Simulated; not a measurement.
Entries from a set of simulations; values are calculated unless marked as measured.

B4MoPt2: relaxing a made-up structure. The structure is orthorhombic, space group Immm (No. 71). Conventional cell: a = 3.185 Å, b = 3.343 Å, c = 12.946 Å, α = 90.00°, β = 90.00°, γ = 90.00°. Nearest to Pt lie 7 B at 2.27 to 2.41 Å. Nearest to Mo lie 12 B at 2.43 to 2.47 Å. Nearest to B lie 3 B at 1.74 to 1.82 Å and 2 Pt at 2.29 Å and 4 Mo at 2.47 Å. Nearest to B lie 2 B at 1.82 Å and 5 Pt at 2.27 to 2.41 Å and 2 Mo at 2.43 Å. Farther neighbours are not listed. The calculation used DFT, r2SCAN, plane-wave PAW, files of the set soft_1, scalar-relativistic, no spin, cell and ions relaxed at zero pressure; PAW set soft_1, with cutoff 500 eV, 12×12×12 k-mesh, Fermi-Dirac occupations, smearing width 0.05 eV, PAW set soft 1. The space group, relaxed is Immm and the conventional cell is a = 3.185, b = 3.343, c = 12.946 Å; α = 90.0°, β = 90.0°, γ = 90.0°. The volume per atom is 9.85 Å³ (guess 9.60). It took 1 run, 2.2 min in all on 4 threads of Arm Neoverse V2, shared host (the runs of this entry). B4MoPt2 relaxes to Immm with a = 3.185, b = 3.343 and c = 12.946 Å. The guessed volume was 2 % too small. Spin-orbit coupling is left out, which can matter for elements this heavy. The runs have no spin, and magnetism wasn't tested.

```
Pt Mo B
1.0
    -1.59251    1.67148    6.47291
     1.59251   -1.67148    6.47291
     1.59251    1.67148   -6.47291
Pt Mo B
2 1 4
Direct
  0.81144 0.81144 0.00000
  0.18856 0.18856 0.00000
  0.00000 0.50000 0.50000
  0.56730 0.06730 0.50000
  0.43270 0.93270 0.50000
  0.63593 0.63593 0.00000
  0.36407 0.36407 0.00000
```

[Logs are printed without paths, hosts, clocks, repeated set-up lines and the standing remarks that a program may print on its own settings, such as how far it seeks lower states.]

[Hosts, paths, dates, database ids (printed as entryN), source tags and the programs' standing remarks are cut or masked in the printed files.]
